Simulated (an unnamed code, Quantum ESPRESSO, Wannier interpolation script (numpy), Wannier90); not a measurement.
# 1T CrSeTe monolayer: anomalous Hall and Nernst conductivities from Wannier functions, part 2 of 3

Aim: the intrinsic anomalous Hall and Nernst conductivities of 1T CrSeTe monolayer, and how far they are converged.

Quantum ESPRESSO and Wannier90; PBE with U = 1.75 eV on Cr, plane waves, spinors with spin–orbit coupling; Wannier interpolation.

So far. Step 4 (The state with spin–orbit coupling): The run ends ferromagnetic, in the typed pattern.

### 8. Subspace and localisation

Level of this step: PBE+U plane-wave DFT on spinors with spin-orbit coupling, PseudoDojo norm-conserving fully relativistic potentials; Wannier functions (Wannier90).

Wannier90 first disentangles the subspace, then fixes the gauge.

Input file w.win:

```
num_wann = 28
num_bands = 94
exclude_bands = 1-28
dis_win_max = 20.81
dis_froz_max = 3.79
dis_num_iter = 200
dis_conv_tol = 1e-7
dis_mix_ratio = 0.8
num_iter = 200
conv_tol = 1e-6
conv_window = 4
num_print_cycles = 50
guiding_centres = true
spinors = true
spn_formatted = true
write_u_matrices = true
begin projections
f=-0.000000,-0.000000,0.511481:s;d
f=0.333333,0.666667,0.597637:s;p
f=0.666667,0.333333,0.390882:s;p
end projections
begin unit_cell_cart
ang
 3.55753378 0.00000000 0.00000000
 -1.77876689 3.08091463 0.00000000
 0.00000000 0.00000000 16.08000000
end unit_cell_cart
begin atoms_frac
Cr -0.00000000 -0.00000000 0.51148056
Se 0.33333333 0.66666667 0.59763709
Te 0.66666667 0.33333333 0.39088234
end atoms_frac
mp_grid = 5 5 1
begin kpoints
 0.0000000000 0.0000000000 0.0000000000
 0.0000000000 0.2000000000 0.0000000000
 0.0000000000 0.4000000000 0.0000000000
 ... (the rest of the uniform mesh)
end kpoints
```

Command:

```bash
$ OMP_NUM_THREADS=1 mpirun -n 4 wannier90.x w > wannier90.out
```

The log of the run:

```text
[excerpt: banners, tables of k-points and intermediate centres left out]
                                    SYSTEM
                                    ------
                              Lattice Vectors (Ang)
                    a_1     3.557534   0.000000   0.000000
                    a_2    -1.778767   3.080915   0.000000
                    a_3     0.000000   0.000000  16.080000
                   Unit Cell Volume:     176.24416  (Ang^3)
                        Reciprocal-Space Vectors (Ang^-1)
                    b_1     1.766163   1.019695  -0.000000
                    b_2     0.000000   2.039390   0.000000
                    b_3     0.000000  -0.000000   0.390745
 *----------------------------------------------------------------------------*
 |   Site       Fractional Coordinate          Cartesian Coordinate (Ang)     |
 +----------------------------------------------------------------------------+
 | cr   1   0.00000   0.00000   0.51148   |    0.00000   0.00000   8.22461    |
 | se   1   0.33333   0.66667   0.59764   |   -0.00000   2.05394   9.61000    |
 | te   1   0.66667   0.33333   0.39088   |    1.77877   1.02697   6.28539    |
 *----------------------------------------------------------------------------*
                                ------------
                                K-POINT GRID
                                ------------
             Grid size =  5 x  5 x  1      Total points =   25
 *---------------------------------- MAIN ------------------------------------*
 |  Number of Wannier Functions               :                28             |
 |  Number of Objective Wannier Functions     :                28             |
[... cut ...]
[... further iterations ...]
    100    -0.232E-02     0.0942447602       35.7337363300       6.91  <-- CONV
    150    -0.430E-04     0.0093874941       35.7038497411       7.30  <-- CONV
    200    -0.128E-04     0.0050284844       35.7028330849       7.69  <-- CONV
 Final State
  WF centre and spread    1  ( -0.000006, -0.000756,  7.103703 )     1.56781383
  WF centre and spread    2  ( -0.000023, -0.005195,  6.954055 )     1.66376421
  WF centre and spread    3  ( -0.000036, -0.003482, -7.797506 )     0.76912305
  WF centre and spread    4  ( -0.000262, -0.028766, -7.756907 )     1.26091810
  WF centre and spread    5  (  0.000047, -0.007877, -7.894487 )     0.80665354
  WF centre and spread    6  (  0.000249, -0.030464, -7.941693 )     1.01903481
  WF centre and spread    7  ( -0.000012,  0.012349, -7.894357 )     0.80638634
  WF centre and spread    8  ( -0.000048,  0.071654, -7.935130 )     1.03612939
  WF centre and spread    9  ( -0.000021, -0.024822, -7.851835 )     0.78205122
  WF centre and spread   10  ( -0.000060, -0.075655, -7.849725 )     0.97383640
  WF centre and spread   11  (  0.000025,  0.024569, -7.851795 )     0.78184385
  WF centre and spread   12  (  0.000139,  0.068365, -7.848529 )     0.98941217
  WF centre and spread   13  ( -0.000193,  2.053957, -5.977547 )     1.42763460
  WF centre and spread   14  ( -0.000093,  2.054197, -5.963447 )     1.30317016
  WF centre and spread   15  ( -0.479306,  2.332004, -6.737768 )     1.42174318
  WF centre and spread   16  ( -0.476619,  2.329954, -6.736810 )     1.25644831
  WF centre and spread   17  (  0.480494,  2.330157, -6.737420 )     1.42163188
  WF centre and spread   18  (  0.477019,  2.329373, -6.736649 )     1.25639506
  WF centre and spread   19  ( -0.000981,  1.499739, -6.737567 )     1.42177219
  WF centre and spread   20  ( -0.000300,  1.502538, -6.735953 )     1.25600665
  WF centre and spread   21  (  2.323777,  1.341633,  6.059689 )     1.59903752
  WF centre and spread   22  (  2.338878,  1.350344,  6.044517 )     1.49120163
  WF centre and spread   23  (  1.778766,  1.026973,  6.943538 )     1.70431892
  WF centre and spread   24  (  1.778767,  1.026894,  6.949547 )     1.50595498
  WF centre and spread   25  (  1.233758,  1.341635,  6.059687 )     1.59904676
  WF centre and spread   26  (  1.218655,  1.350343,  6.044513 )     1.49124418
  WF centre and spread   27  (  1.778766,  0.397644,  6.059697 )     1.59903388
  WF centre and spread   28  (  1.778767,  0.380209,  6.044497 )     1.49122627
  Sum of centres and spreads ( 14.230147, 24.647513,-66.721682 )    35.70283309
         Spreads (Ang^2)       Omega I      =    30.296824293
        ================       Omega D      =     0.040089973
                               Omega OD     =     5.365918819
    Final Spread (Ang^2)       Omega Total  =    35.702833085
 Writing checkpoint file w.chk... done
 *---------------------------------------------------------------------------*
 |                               PLOTTING                                    |
 *---------------------------------------------------------------------------*
 *===========================================================================*
 *===========================================================================*
 All done: wannier90 exiting
```

The job ended (4 MPI ranks of Arm Neoverse V1, shared host).

Read from the output:

```yaml
gauge_invariant_spread: 30.30 Å²
diagonal_spread: 0.04009 Å²
off_diagonal_spread: 5.366 Å²
total_spread: 35.70 Å²
```

### 9. Check of the interpolation

Before any sum the model is held against the path.

Input file w.win:

```
(the same file with)
geninterp = true
```

Command:

```bash
$ OMP_NUM_THREADS=1 postw90.x w > geninterp.out
```

The log of the run:

```text
[excerpt: banners, tables of k-points and intermediate centres left out]
                                    SYSTEM
                                    ------
                              Lattice Vectors (Ang)
                    a_1     3.557534   0.000000   0.000000
                    a_2    -1.778767   3.080915   0.000000
                    a_3     0.000000   0.000000  16.080000
                   Unit Cell Volume:     176.24416  (Ang^3)
                        Reciprocal-Space Vectors (Ang^-1)
                    b_1     1.766163   1.019695  -0.000000
                    b_2     0.000000   2.039390   0.000000
                    b_3     0.000000  -0.000000   0.390745
 *----------------------------------------------------------------------------*
 |   Site       Fractional Coordinate          Cartesian Coordinate (Ang)     |
 +----------------------------------------------------------------------------+
 | cr   1   0.00000   0.00000   0.51148   |    0.00000   0.00000   8.22461    |
 | se   1   0.33333   0.66667   0.59764   |   -0.00000   2.05394   9.61000    |
 | te   1   0.66667   0.33333   0.39088   |    1.77877   1.02697   6.28539    |
 *----------------------------------------------------------------------------*
 *-------------------------------- POSTW90 -----------------------------------*
 |  Number of Wannier Functions               :                28             |
 |  Number of electrons per state             :                 1             |
 |  Scissor shift applied to conduction bands :             0.000             |
 |  Number of valence bands                   :       not defined             |
 |  Fermi energy (eV)                         :             0.000             |
 |  Output verbosity (1=low, 5=high)          :                 1             |
[... cut ...]
 *----------------------------------------------------------------------------*
 *----------------------------------------------------------------------------*
 *------------------------Generic Band Interpolation--------------------------*
 |  Compute Properties at given k-points      :                 T             |
 |  Calculate band gradients                  :                 F             |
 |  Write data into a single file             :                 T             |
 *----------------------------------------------------------------------------*
 *---------------------------------- K-MESH ----------------------------------*
 +----------------------------------------------------------------------------+
 |                    Distance to Nearest-Neighbour Shells                    |
 |                    ------------------------------------                    |
 |          Shell             Distance (Ang^-1)          Multiplicity         |
 |          -----             -----------------          ------------         |
 +----------------------------------------------------------------------------+
 | The b-vectors are chosen automatically                                     |
 | The following shells are used:                       1,  2                 |
 +----------------------------------------------------------------------------+
 |                        Shell   # Nearest-Neighbours                        |
 |                        -----   --------------------                        |
 |                          1               2                                 |
 |                          2               6                                 |
 +----------------------------------------------------------------------------+
 | Completeness relation is fully satisfied [Eq. (B1), PRB 56, 12847 (1997)]  |
 +----------------------------------------------------------------------------+
 |                  b_k Vectors (Ang^-1) and Weights (Ang^2)                  |
 |                  ----------------------------------------                  |
 |            No.         b_k(x)      b_k(y)      b_k(z)        w_b           |
 |            ---        --------------------------------     --------        |
 +----------------------------------------------------------------------------+
 |                           b_k Directions (Ang^-1)                          |
 |                           -----------------------                          |
 |            No.           x           y           z                         |
 |            ---        --------------------------------                     |
 +----------------------------------------------------------------------------+
 Reading restart information from file w.chk :
 written on   at 22:29:11 ... done
 *---------------------------------------------------------------------------*
 |                      Generic Band Interpolation routines                  |
 *---------------------------------------------------------------------------*
 |                                All done.                                  |
 *---------------------------------------------------------------------------*
 *===========================================================================*
 *===========================================================================*
 All done: postw90 exiting
```

Hardware: 1 MPI rank.

Wannier model against the run's bands. Electronic bands along the path, in eV, zero at the Fermi level; # counts the bands kept:

| point | #11 | #12 | #13 | #14 | #15 | #16 | #17 | #18 |
| --- | --- | --- | --- | --- | --- | --- | --- | --- |
| Γ | -0.49 | 1.36 | 1.40 | 1.89 | 1.99 | 2.78 | 2.79 | 2.81 |
| halfway | -1.02 | -0.78 | -0.34 | 0.49 | 0.83 | 1.38 | 2.48 | 2.52 |
| M | -1.33 | -1.24 | -0.90 | -0.23 | -0.17 | 1.89 | 2.12 | 2.29 |
| halfway | -1.54 | -1.38 | -1.18 | -0.98 | -0.54 | 1.32 | 1.96 | 2.58 |
| K | -1.50 | -1.48 | -1.32 | -0.82 | -0.81 | 1.13 | 1.91 | 2.85 |
| halfway | -0.99 | -0.91 | -0.59 | -0.37 | 0.37 | 1.54 | 1.88 | 2.60 |
| Γ | -0.49 | 1.36 | 1.40 | 1.89 | 1.99 | 2.78 | 2.79 | 2.81 |

The same for DFT:

| point | #11 | #12 | #13 | #14 | #15 | #16 | #17 | #18 |
| --- | --- | --- | --- | --- | --- | --- | --- | --- |
| Γ | -0.49 | 1.36 | 1.40 | 1.89 | 1.99 | 2.78 | 2.79 | 2.81 |
| M | -1.33 | -1.24 | -0.91 | -0.25 | -0.18 | 1.86 | 2.11 | 2.28 |
| K | -1.51 | -1.49 | -1.32 | -0.81 | -0.81 | 1.11 | 1.89 | 2.82 |
| Γ | -0.49 | 1.36 | 1.40 | 1.89 | 1.99 | 2.78 | 2.79 | 2.81 |

This step gave:

- miss along the path near the Fermi energy, r.m.s.: 0.01 eV
- miss along the path near the Fermi energy, largest: 0.044 eV

### 10. Hall conductivity by postw90

postw90 sums the same curvature point by point at zero temperature, here on a coarse mesh as a check of size and sign.

Input file w.win:

```
(the same file with)
berry = true
berry_task = ahc
berry_kmesh = 50 50 1
berry_curv_adpt_kmesh = 5
berry_curv_adpt_kmesh_thresh = 100
fermi_energy_min = -0.2060
fermi_energy_max = 1.7940
fermi_energy_step = 0.1
```

Command:

```bash
$ OMP_NUM_THREADS=1 mpirun -n 4 postw90.x w > ahc.out
```

The log of the run:

```text
[excerpt: banners, tables of k-points and intermediate centres left out]
                                    SYSTEM
                                    ------
                              Lattice Vectors (Ang)
                    a_1     3.557534   0.000000   0.000000
                    a_2    -1.778767   3.080915   0.000000
                    a_3     0.000000   0.000000  16.080000
                   Unit Cell Volume:     176.24416  (Ang^3)
                        Reciprocal-Space Vectors (Ang^-1)
                    b_1     1.766163   1.019695  -0.000000
                    b_2     0.000000   2.039390   0.000000
                    b_3     0.000000  -0.000000   0.390745
 *----------------------------------------------------------------------------*
 |   Site       Fractional Coordinate          Cartesian Coordinate (Ang)     |
 +----------------------------------------------------------------------------+
 | cr   1   0.00000   0.00000   0.51148   |    0.00000   0.00000   8.22461    |
 | se   1   0.33333   0.66667   0.59764   |   -0.00000   2.05394   9.61000    |
 | te   1   0.66667   0.33333   0.39088   |    1.77877   1.02697   6.28539    |
 *----------------------------------------------------------------------------*
 *-------------------------------- POSTW90 -----------------------------------*
 |  Number of Wannier Functions               :                28             |
 |  Number of electrons per state             :                 1             |
 |  Scissor shift applied to conduction bands :             0.000             |
 |  Number of valence bands                   :       not defined             |
 |  Fermi energy     :      21 steps from   -0.206 to    1.794 eV             |
 |  Output verbosity (1=low, 5=high)          :                 1             |
[... cut ...]
 ==========    -1.6652    -0.8335    51.9079
 Fermi energy (ev):    0.7940
  Points triggering refinement:    0( 0.00%)
 AHC (S/cm)       x          y          z
 ==========    -1.6253     0.2759    47.4642
 Fermi energy (ev):    0.8940
  Points triggering refinement:    0( 0.00%)
 AHC (S/cm)       x          y          z
 ==========    -0.4141    -0.3556    49.8226
 Fermi energy (ev):    0.9940
  Points triggering refinement:    0( 0.00%)
 AHC (S/cm)       x          y          z
 ==========    -0.9528     0.3696    48.9154
 Fermi energy (ev):    1.0940
  Points triggering refinement:    0( 0.00%)
 AHC (S/cm)       x          y          z
 ==========    -0.0230    -0.0535    45.3916
 Fermi energy (ev):    1.1940
  Points triggering refinement:    0( 0.00%)
 AHC (S/cm)       x          y          z
 ==========    -0.0626    -0.1194    58.0461
 Fermi energy (ev):    1.2940
  Points triggering refinement:    0( 0.00%)
 AHC (S/cm)       x          y          z
 ==========    -0.2584    -0.0575    52.4447
 Fermi energy (ev):    1.3940
  Points triggering refinement:    0( 0.00%)
 AHC (S/cm)       x          y          z
 ==========    -0.1022    -0.2407    61.6014
 Fermi energy (ev):    1.4940
  Points triggering refinement:    0( 0.00%)
 AHC (S/cm)       x          y          z
 ==========     0.1258     0.3604    63.3967
 Fermi energy (ev):    1.5940
  Points triggering refinement:    0( 0.00%)
 AHC (S/cm)       x          y          z
 ==========    -0.2014     0.0112    69.6244
 Fermi energy (ev):    1.6940
  Points triggering refinement:    0( 0.00%)
 AHC (S/cm)       x          y          z
 ==========     0.2954    -0.3281    84.4030
 Fermi energy (ev):    1.7940
  Points triggering refinement:    0( 0.00%)
 AHC (S/cm)       x          y          z
 ==========     0.8547    -0.5721    78.2305
 *===========================================================================*
 *===========================================================================*
 All done: postw90 exiting
```

Hardware: 4 MPI ranks.

T = 0 K, mesh [50, 50, 1]. The anomalous Hall conductivity, xy by shift of the Fermi energy, zero at the Fermi energy typed for the model:

| shift of the Fermi energy (eV) | anomalous Hall conductivity, xy (e²/h) |
| --- | --- |
| -1.000 | -0.747 |
| -0.900 | -0.282 |
| -0.800 | -0.281 |
| -0.700 | 0.408 |
| -0.600 | 0.452 |
| -0.500 | 0.325 |
| -0.400 | 0.223 |
| -0.300 | 0.166 |
| -0.200 | 0.172 |
| -0.100 | 0.215 |
| 0.000 | 0.197 |
| 0.100 | 0.207 |
| 0.200 | 0.203 |
| 0.300 | 0.188 |
| 0.400 | 0.241 |
| 0.500 | 0.217 |
| 0.600 | 0.256 |
| 0.700 | 0.263 |
| 0.800 | 0.289 |
| 0.900 | 0.35 |
| 1.000 | 0.325 |

The scan is centred on the Fermi energy typed for the model. At zero temperature and on this coarse mesh it is a rough check: at zero shift it gives 0.197 against 0.193 from the script's dense sum, whose Fermi energy is moved by +59 meV.

(Part 2 of 3 ends here.)

[Logs and program files are shortened in this print: banners, set-up blocks, solver, clock and traceback lines can be left out without a mark of their own.]

[Logs are printed without paths, hosts, clocks, repeated set-up lines and the standing remarks that a program may print on its own settings, such as how far it seeks lower states.]

[Hosts, paths, dates, database ids (printed as entryN), source tags and the programs' standing remarks are cut or masked in the printed files.]

[Where a cell is said to come from a database of computed structures, the database is the Materials Project.]

[Lattice constants of own cells that a recipe calls measured were typed without a cited source.]

[This study's Quantum ESPRESSO runs used version 7.5.]
